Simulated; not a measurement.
# How many bands does the GW gap of CF/CF (chair multilayer) need?

Wanted: a G0W0 gap for CF/CF (chair multilayer) that is converged in bands and cutoff, or an estimate of the limit.

Program: an electronic-structure code. Level of theory: G0W0 on PBEsol, plane waves, PAW; PAW set soft_1. Results are calculated unless marked as measured.

## Step 1: The structure

The cell holds 8 atoms: 4 C and 4 F. Cell: a = 2.578 Å, b = 2.578 Å, c = 41.400 Å, α = 90.0°, β = 90.0°, γ = 120.0°. Regions: layer 1 (CF), 4 atoms (2 C and 2 F); layer 2 (CF), 4 atoms (2 C and 2 F). Vacuum lies along c.

The structure was relaxed with PBEsol-D3(BJ). The runs that relaxed it are not among those shown. The Coulomb interaction is cut off across the vacuum.

## Step 2: 80 empty bands, screening to 28 eV

G0W0 replaces the xc potential by the self-energy, built once from these orbitals. Only a window of levels is corrected, while the sums run over the empty bands that the input names. This step takes PAW set soft_1 files.

File input.yaml:

```yaml
crystal:
  lattice:
    - [2.5775015896, 0.0, 0.0]
    - [-1.2887507948, 2.2321818549, 0.0]
    - [0.0, 0.0, 41.4]
  atoms:
    - { symbol: C, position: [0.3333333333, 0.6666666667, 0.4351257723] }
    - { symbol: C, position: [0.6666666667, 0.3333333333, 0.4232115831] }
    - { symbol: F, position: [0.3333333333, 0.6666666667, 0.4680534091] }
    - { symbol: F, position: [0.6666666667, 0.3333333333, 0.3902764322] }
    - { symbol: C, position: [0.3333333333, 0.6666666667, 0.5767884169] }
    - { symbol: C, position: [0.6666666667, 0.3333333333, 0.5648742277] }
    - { symbol: F, position: [0.3333333333, 0.6666666667, 0.6097235678] }
    - { symbol: F, position: [0.6666666667, 0.3333333333, 0.5319465909] }
  periodic: [true, true, false]
kpoints:
  mp_grid: { grid: [6, 6, 1] }
hamiltonian:
  xc: pbesol
  pseudopotentials: { kind: paw, paw: { folder: soft_1 }, xc_functional: pbe }
scf:
  occupations: { method: fixed }
gw:
  n_empty_bands: 80
  ecut_chi: 28
  qp_bands: [v2, c2]
  qp_kpoints: band_edges
  screening: { model: contour_deformation }
```

Launch:

```console
$ dft run input.yaml --threads 8 --pin off --max-ram 17510MiB --backend cpu --events-out ev --progress --plain --runs-dir out
```

Numbers of over 12 decimals in the logs are rounded to 6 here.

Log:

```text
Engine: dft, aarch64-unknown-linux-gnu
Pseudopotentials: kind: paw
Pseudopotential: C, paw, valence charge 4, recommended cutoff 420 eV (normal), soft_1/C.paw
Pseudopotential: F, paw, valence charge 7, recommended cutoff 420 eV (normal), soft_1/F.paw
Functional definition: PBEsol
  exchange = pbesol_x
  correlation = pbesol_c
Crystal: 8 atoms, lattice volume = 238.193 Å³
Basis set: ecut = 420 eV, 4765 PW (Γ)
Bands: 30, of which v1, the nominal top of the filled ones, is band 22 counted from 1 (21 counted from 0)
Symmetry: 12 space group operations
Space group: P-3m1 (ITA 164), of the structure as read, at distance tolerance 6.2e-5 Å
k-points: 7 of 36
Non-local potential: C, projectors of the file, l = 0: 2, l = 1: 2, l = 2: 1
Non-local potential: F, projectors of the file, l = 0: 2, l = 1: 2, l = 2: 1
PAW form: soft (Blöchl's): semilocal exchange-correlation on the pseudo side does not see the compensation charge
PAW frozen core: C, regenerated for the run's functional, and the local potential with it (the file was generated under x = pbe(κ = 0.804, μ = 0.219515), c = pbe(β = 0.066725))
PAW frozen core: F, regenerated for the run's functional, and the local potential with it (the file was generated under x = pbe(κ = 0.804, μ = 0.219515), c = pbe(β = 0.066725))
PAW one-centre angular grid: C, 110 points (default); XC on 64 Gauss nodes
PAW one-centre angular grid: F, 110 points (default); XC on 64 Gauss nodes
Initial density: superposition of atomic densities (neutral atoms: chi_scale 0, normalization atom)
Initial wavefunctions: pseudopotential atomic-orbital guess
Functional: x = pbesol(κ = 0.804, μ = 0.123457), c = pbesol(β = 0.046)
SCF iter   1: F=—  HF=-4186.005816 eV  |F-HF|=—  |Δ(HF+E_count)|=         —  Δρ=6.63e-2  dr2=4.54e0  ethr=3.10e-3  ⟨swp⟩=6.4  Hψ=1165  notcnv=0  defer=40
preconditioner: auto → Resta (q_TF=auto, 2.059 Å⁻¹)  ε∞=1.7  [insulator: Δε(μ)=3.556 eV  Ē_g=18.966 eV  n_scr=26 (ndim 8)  ℏωp=16.0 eV  f_vac=0.715  ε∞_Penn≈1.7  vacuum switching on, ρ_ref=2.6e-2 e/Å³]
SCF iter   2: F=—  HF=-4184.762374 eV  |F-HF|=—  |Δ(HF+E_count)|=    1.24e0  Δρ=3.06e-2  dr2=8.14e-1  ethr=3.10e-3  ⟨swp⟩=2.3  Hψ=439  notcnv=0  defer=40
SCF iter   3: F=—  HF=-4184.598497 eV  |F-HF|=—  |Δ(HF+E_count)|=   1.64e-1  Δρ=1.22e-2  dr2=2.42e-1  ethr=1.85e-3  ⟨swp⟩=3.6  Hψ=453  notcnv=0  defer=40
SCF iter   4: F=—  HF=-4184.542491 eV  |F-HF|=—  |Δ(HF+E_count)|=   5.60e-2  Δρ=1.74e-3  dr2=2.82e-3  ethr=5.51e-4  ⟨swp⟩=2.9  Hψ=449  notcnv=0  defer=42
SCF iter   5: F=—  HF=-4184.542835 eV  |F-HF|=—  |Δ(HF+E_count)|=   3.44e-4  Δρ=2.26e-4  dr2=4.40e-5  ethr=6.41e-6  ⟨swp⟩=3.3  Hψ=485  notcnv=0  defer=42
SCF iter   6: F=—  HF=-4184.542859 eV  |F-HF|=—  |Δ(HF+E_count)|=   2.40e-5  Δρ=1.07e-4  dr2=2.98e-5  ethr=1.00e-7  ⟨swp⟩=3.3  Hψ=463  notcnv=0  defer=42
SCF iter   7: F=—  HF=-4184.542858 eV  |F-HF|=—  |Δ(HF+E_count)|=   1.04e-6  Δρ=5.30e-5  dr2=7.93e-6  ethr=6.78e-8  ⟨swp⟩=3.1  Hψ=418  notcnv=0  defer=42
SCF iter   8: F=—  HF=-4184.542857 eV  |F-HF|=—  |Δ(HF+E_count)|=   4.83e-7  Δρ=2.76e-5  dr2=2.03e-6  ethr=1.80e-8  ⟨swp⟩=2.0  Hψ=238  notcnv=0  defer=42
SCF iter   9: F=-4184.542857 eV  HF=-4184.542857 eV  |F-HF|=4.01e-8  |Δ(HF+E_count)|=   1.13e-7  Δρ=4.15e-6  dr2=6.94e-8  ethr=2.27e-10  ⟨swp⟩=18.0  Hψ=1548  notcnv=0
SCF 1 converged in 9 iterations: F = -4184.542857 eV  dr2 = 6.94e-8
  greatest PAW one-centre occupation: 0.933 electrons in one spin orbital (limit 2), on the F atom at site 7 (counted from 0), in its partial waves of l = 0
NSCF: frozen V_eff on 7 k-points
G₀W₀ screening: q 1/7
[... further progress lines ...]
SCF converged after 9 iterations
Free energy (F): -4184.542857 eV
Harris-Foulkes:  -4184.542857 eV  (|F-HF|=4.01e-8)
Internal energy: -4184.542857 eV  (E = F + TS)
E sigma→0 (E₀):  -4184.542857 eV
Fermi energy:    -7.568835 eV
--- Per-component energies (eV) ---
  E_band       = -765.998315
  E_kinetic    = 1138.717843
  E_local      = -204685.735192  (includes V_loc(G=0)·N_el)
  E_nonlocal   = 441.830390
  E_hartree    = 101639.265550
  E_xc         = -487.863434
  E_vxc        = -619.634859  (∫ρ·V_xc dr)
  E_paw        = -1174.966174  (= ΣΔE_a)
  E_vpaw       = -319.651881  (= ΣTr[D̂ρ^β])
  E_aug_tail   = 0.002795  (compensation charges beyond the density's cutoff)
  E_ewald      = 98943.951191
  E_core_change = 0.254173  (= ΣΔE_core)
  E_smearing   = -0.000000  (= −TS)
  E_closure    = 0.000000  (closes the sum)
  Σ components = -4184.542857   (vs F -4184.542857, Δ=0.00e0)
--- Band table (eV; the first three rows and the last of 7) ---
  k-point 0: bands = [... 18 lower, -7.5761, -7.5761, -7.5688, -7.5688, -4.6160, -4.3302, -0.1816, -0.1726, ... 4 higher]
  k-point 1: bands = [... 18 lower, -9.0617, -9.0470, -8.1343, -8.1205, -3.5109, -3.2677, 0.0084 (0.0084°), 0.0922 (0.0921°), ... 4 higher]
  k-point 2: bands = [... 18 lower, -11.0629, -11.0185, -8.8271, -8.8023, -2.5280, -2.4495, 0.6454, 0.7834, ... 4 higher]
  k-point 6: bands = [... 18 lower, -11.3443, -11.3443, -10.7656, -10.6861, 1.3845, 1.3845, 1.4454, 1.4454, ... 4 higher]
  ° read free of the cell's end (the report's vacuum.weakly_bound_levels)
  °? not known for the slab's own: over its row's bound_up_to_ev there, or no deeper under its free states than its continued_xc_part_ev in size
--- G₀W₀: contour deformation, 5 samples at zero and on the imaginary axis and 2 off it, 36 q-points, 80 empty bands' worth ---
  eigenvalues of the whole cell's RPA ε∞ on this k-mesh (on a slab, of 1 + 4πα/V) = 1.1642, 1.6266, 1.6266; static W/v taken at q = 0 is 0.690845
  bands read: the sum over 102 bands ends inside a degenerate multiplet in 1 slot, whose members it reads at an even weight; the widest, k=0: bands 102 to 103 (counted from 1) at 1/2 each
  gw.qp_kpoints: band_edges: 4 of 7 stored k-points solved, in 1 pass; an edge of the gap read off the rows below is read off those points alone
    valence top: of the k-points left out ik 4 came nearest to being solved in a further pass, in band 22 (counted from 1, as in the quasiparticle table): it holds the edge there only if its correction is more favourable than any solved in that band by at least 1.580 eV; those differ by 0.932 eV
    conduction bottom: of the k-points left out ik 4 came nearest to being solved in a further pass, in band 23 (counted from 1, as in the quasiparticle table): it holds the edge there only if its correction is more favourable than any solved in that band by at least 2.569 eV; those differ by 0.218 eV
  `?` marks the rows in doubt; gw_qp.tsv's column doubts and the gw_qp event give each row's grounds
    ik  band        ε_KS         Σx   Σc(E_QP)       V_xc       Z   E_QP_lin       E_QP  E_QP is
     0    21     -7.5688   -25.6115     3.1957   -21.0441  0.8485    -8.9575    -8.9405  root
     0    22     -7.5688   -25.6115     3.1957   -21.0441  0.8485    -8.9575    -8.9405  root
     0    23     -4.6160   -11.0778    -3.3158   -16.7521  0.8594    -2.1983    -2.2574  root
     0    24     -4.3302   -11.5536    -3.3599   -17.3767  0.8570    -1.7946    -1.8670  root
     1    21     -8.1343   -26.8737     3.5103   -21.6362  0.8446    -9.8920    -9.8614  root
     1    22     -8.1205   -26.9260     3.5136   -21.6814  0.8447    -9.8821    -9.8513  root
     1    23     -3.5109   -11.4751    -3.4291   -17.4004  0.8554    -0.9319    -1.0147  root
     1    24     -3.2677   -11.7891    -3.4886   -17.8642  0.8533    -0.5773    -0.6812  root ?
     2    21     -8.8271   -28.5006     3.9614   -22.3759  0.8395   -11.0508   -10.9905  root
     2    22     -8.8023   -28.5761     3.9649   -22.4441  0.8397   -11.0297   -10.9694  root
     2    23     -2.5280   -10.3591    -3.6147   -16.5509  0.8532     0.1457     0.0489  root
     2    24     -2.4495   -10.3977    -3.6330   -16.6259  0.8527     0.2477     0.1457  root ?
     3    21     -9.0789   -28.9931     4.1176   -22.5745  0.8377   -11.4533   -11.3798  root
     3    22     -9.0497   -29.0756     4.1207   -22.6514  0.8379   -11.4266   -11.3533  root
     3    23     -2.2392    -8.8781    -3.6995   -15.1037  0.8546     0.3764     0.2868  root
     3    24     -2.2126    -8.8926    -3.7043   -15.1255  0.8544     0.4066     0.3160  root
```

Wall time 7.3 s (8 threads of Arm Neoverse V1, shared host); peak memory 0.75 GiB.

In the SCF lines HF is the Harris–Foulkes energy and dr2 the Hartree energy of the density residual, in eV; the loop may stop once dr2 is under the threshold and the program's other checks hold. Hψ counts applications of the Hamiltonian.

This step gave:

| Property | Result |
| --- | --- |
| bands summed | 102 |
| plane waves in the screening matrix | 35 |
| q-points in the mesh | 36 |
| G0W0 gap on the mesh | 6.683 eV |
| k of the valence top | 0, 0, 0 |
| k of the conduction bottom | 0, 0, 0 |
| starting gap on the mesh | 2.953 eV |
| Z at the valence top | 0.8485 |
| Z at the conduction bottom | 0.8594 |
| least direct G0W0 gap on the computed points | 6.683 eV |

The gap on the mesh goes from 2.95 eV to 6.68 eV, a correction of +3.73 eV. Between the two edge states, bare exchange in place of the xc potential would open the gap by 10.24 eV, and correlation takes back 6.51 eV.

## Step 3: 191 empty bands, screening to 50 eV

Another rung: the empty bands reach about as high as the screening cutoff, so the two stay in balance.

input.yaml: that of step 2 with these lines changed.

```diff
@@ -22,5 +22,6 @@
   occupations: { method: fixed }
+  convergence: { dr2_threshold: 1.0e-10 }
 gw:
-  n_empty_bands: 80
-  ecut_chi: 28
+  n_empty_bands: 191
+  ecut_chi: 50.0
   qp_bands: [v2, c2]
```

Log:

```text
[...]
Crystal: 8 atoms, lattice volume = 238.193 Å³
Basis set: ecut = 420 eV, 4765 PW (Γ)
Bands: 30, of which v1, the nominal top of the filled ones, is band 22 counted from 1 (21 counted from 0)
[... 1 set-up line as in the run before ...]
[...]
k-points: 7 of 36
[...]
SCF iter   1: F=—  HF=-4186.005816 eV  |F-HF|=—  |Δ(HF+E_count)|=         —  Δρ=6.63e-2  dr2=4.54e0  ethr=3.10e-3  ⟨swp⟩=6.4  Hψ=1165  notcnv=0  defer=40
[...]
SCF iter  11: F=-4184.542857 eV  HF=-4184.542857 eV  |F-HF|=1.74e-10  |Δ(HF+E_count)|=  9.11e-10  Δρ=1.86e-7  dr2=3.28e-11  ethr=1.00e-12  ⟨swp⟩=17.6  Hψ=1561  notcnv=0
SCF 1 converged in 11 iterations: F = -4184.542857 eV  dr2 = 3.28e-11
[...]
NSCF: frozen V_eff on 7 k-points
G₀W₀ screening: q 1/7
[... further progress lines ...]
SCF converged after 11 iterations
Free energy (F): -4184.542857 eV
[...]
Internal energy: -4184.542857 eV  (E = F + TS)
E sigma→0 (E₀):  -4184.542857 eV
Fermi energy:    -7.568480 eV
[...]
--- Band table (eV; the first three rows and the last of 7) ---
  k-point 0: bands = [... 18 lower, -7.5757, -7.5757, -7.5685, -7.5685, -4.6156, -4.3298, -0.1815, -0.1725, ... 4 higher]
  k-point 1: bands = [... 18 lower, -9.0614, -9.0467, -8.1339, -8.1201, -3.5105, -3.2674, 0.0088 (0.0088°), 0.0925 (0.0925°), ... 4 higher]
  k-point 2: bands = [... 18 lower, -11.0626, -11.0181, -8.8268, -8.8020, -2.5277, -2.4491, 0.6458, 0.7837, ... 4 higher]
  k-point 6: bands = [... 18 lower, -11.3439, -11.3439, -10.7652, -10.6857, 1.3848, 1.3848, 1.4458, 1.4458, ... 4 higher]
  ° read free of the cell's end (the report's vacuum.weakly_bound_levels)
[...]
0    21     -7.5685   -25.6115     3.3448   -21.0441  0.8340    -8.8042    -8.7911  root
     0    22     -7.5685   -25.6115     3.3448   -21.0441  0.8340    -8.8042    -8.7911  root
     0    23     -4.6156   -11.0778    -3.5490   -16.7521  0.8525    -2.4453    -2.4903  root
     0    24     -4.3298   -11.5536    -3.5868   -17.3767  0.8493    -2.0382    -2.0936  root
     1    21     -8.1339   -26.8737     3.7560   -21.6362  0.8296    -9.6370    -9.6154  root
     1    22     -8.1201   -26.9260     3.7624   -21.6814  0.8296    -9.6239    -9.6022  root
     1    23     -3.5105   -11.4751    -3.6670   -17.4004  0.8476    -1.1940    -1.2522  root
     1    24     -3.2674   -11.7890    -3.7216   -17.8642  0.8449    -0.8430    -0.9139  root
[...]
3    21     -9.0786   -28.9931     4.5085   -22.5745  0.8216   -11.0326   -10.9887  root
     3    22     -9.0494   -29.0756     4.5157   -22.6514  0.8217   -11.0017   -10.9580  root
     3    23     -2.2388    -8.8781    -4.0515   -15.1037  0.8468    -0.0109    -0.0647  root
     3    24     -2.2122    -8.8926    -4.0555   -15.1255  0.8466     0.0197    -0.0348  root
```

Wall time 16 s (8 threads); peak memory 1.4 GiB; 1.9 min of CPU time.

This step gave:

* bands summed: 213
* plane waves in the screening matrix: 233
* q-points in the mesh: 36
* G0W0 gap on the mesh: 6.301 eV
* k of the valence top: 0, 0, 0
* k of the conduction bottom: 0, 0, 0
* starting gap on the mesh: 2.953 eV
* Z at the valence top: 0.8340
* Z at the conduction bottom: 0.8525
* least direct G0W0 gap on the computed points: 6.301 eV

Against the run with 6×6×1 mesh, 80 empty bands, screening to 28 eV, PAW set soft_1 files, the gap moves by −0.38 eV.

## Step 4: Convergence and cost

Times are wall times on 8 threads of Arm Neoverse V1, shared host, good to a factor of about two.

```tsv
mesh	files	frequency	bands summed	cutoff (eV)	start (eV)	G0W0 (eV)	time	host memory (GiB)
6×6×1	PAW set soft_1	contour deformation	102	28	2.953	6.683	7.3 s	0.75
6×6×1	PAW set soft_1	contour deformation	213	50	2.953	6.301	16 s	1.4
```

The parts of the quasiparticle energy at the two band edges (eV; QP = start + Σx + Σc − Vxc):

```tsv
run	edge	start	Σx	Σc	Vxc	Z	QP
102 bands	valence top	-7.57	-25.61	3.20	-21.04	0.85	-8.94
102 bands	conduction bottom	-4.62	-11.08	-3.32	-16.75	0.86	-2.26
213 bands	valence top	-7.57	-25.61	3.34	-21.04	0.83	-8.79
213 bands	conduction bottom	-4.62	-11.08	-3.55	-16.75	0.85	-2.49
```

## Step 5: Results

| Quantity | Value |
| --- | --- |
| 102 bands, 28 eV | 6.683 eV |
| 213 bands, 50 eV | 6.301 eV |
| estimated limit in bands and cutoff | 5.95 eV |
| mesh and start | 6×6×1, PBEsol |

A line in one over the bands through the two rungs gives 5.95 eV, −0.35 eV from the top rung; with two points alone it is an unchecked estimate. The rungs stand 0.73 eV (102 bands) and 0.35 eV (213 bands) from it. From 102 to 213 bands the gap moves by −0.38 eV while the time grows 2.2-fold. Σc changes by +0.15 eV at the valence top and −0.23 eV at the conduction bottom, so both edges matter. The mesh in the plane is coarse for a sheet; gap and any exciton binding can still move on denser ones.

[Paths, hosts, dates, memory and timing lines, banners, echoed tables and standing remarks are left out of the program output.]

[Logs are printed without paths, hosts, clocks, repeated set-up lines and the standing remarks that a program may print on its own settings, such as how far it seeks lower states.]

[Runs of the session that timed out or met a known fault of the program may be left out.]

[Cells called generated may have been cut or substituted from an entry of the Crystallography Open Database or the Materials Project.]

[Hosts, paths, dates, database ids (printed as entryN), source tags and the programs' standing remarks are cut or masked in the printed files.]
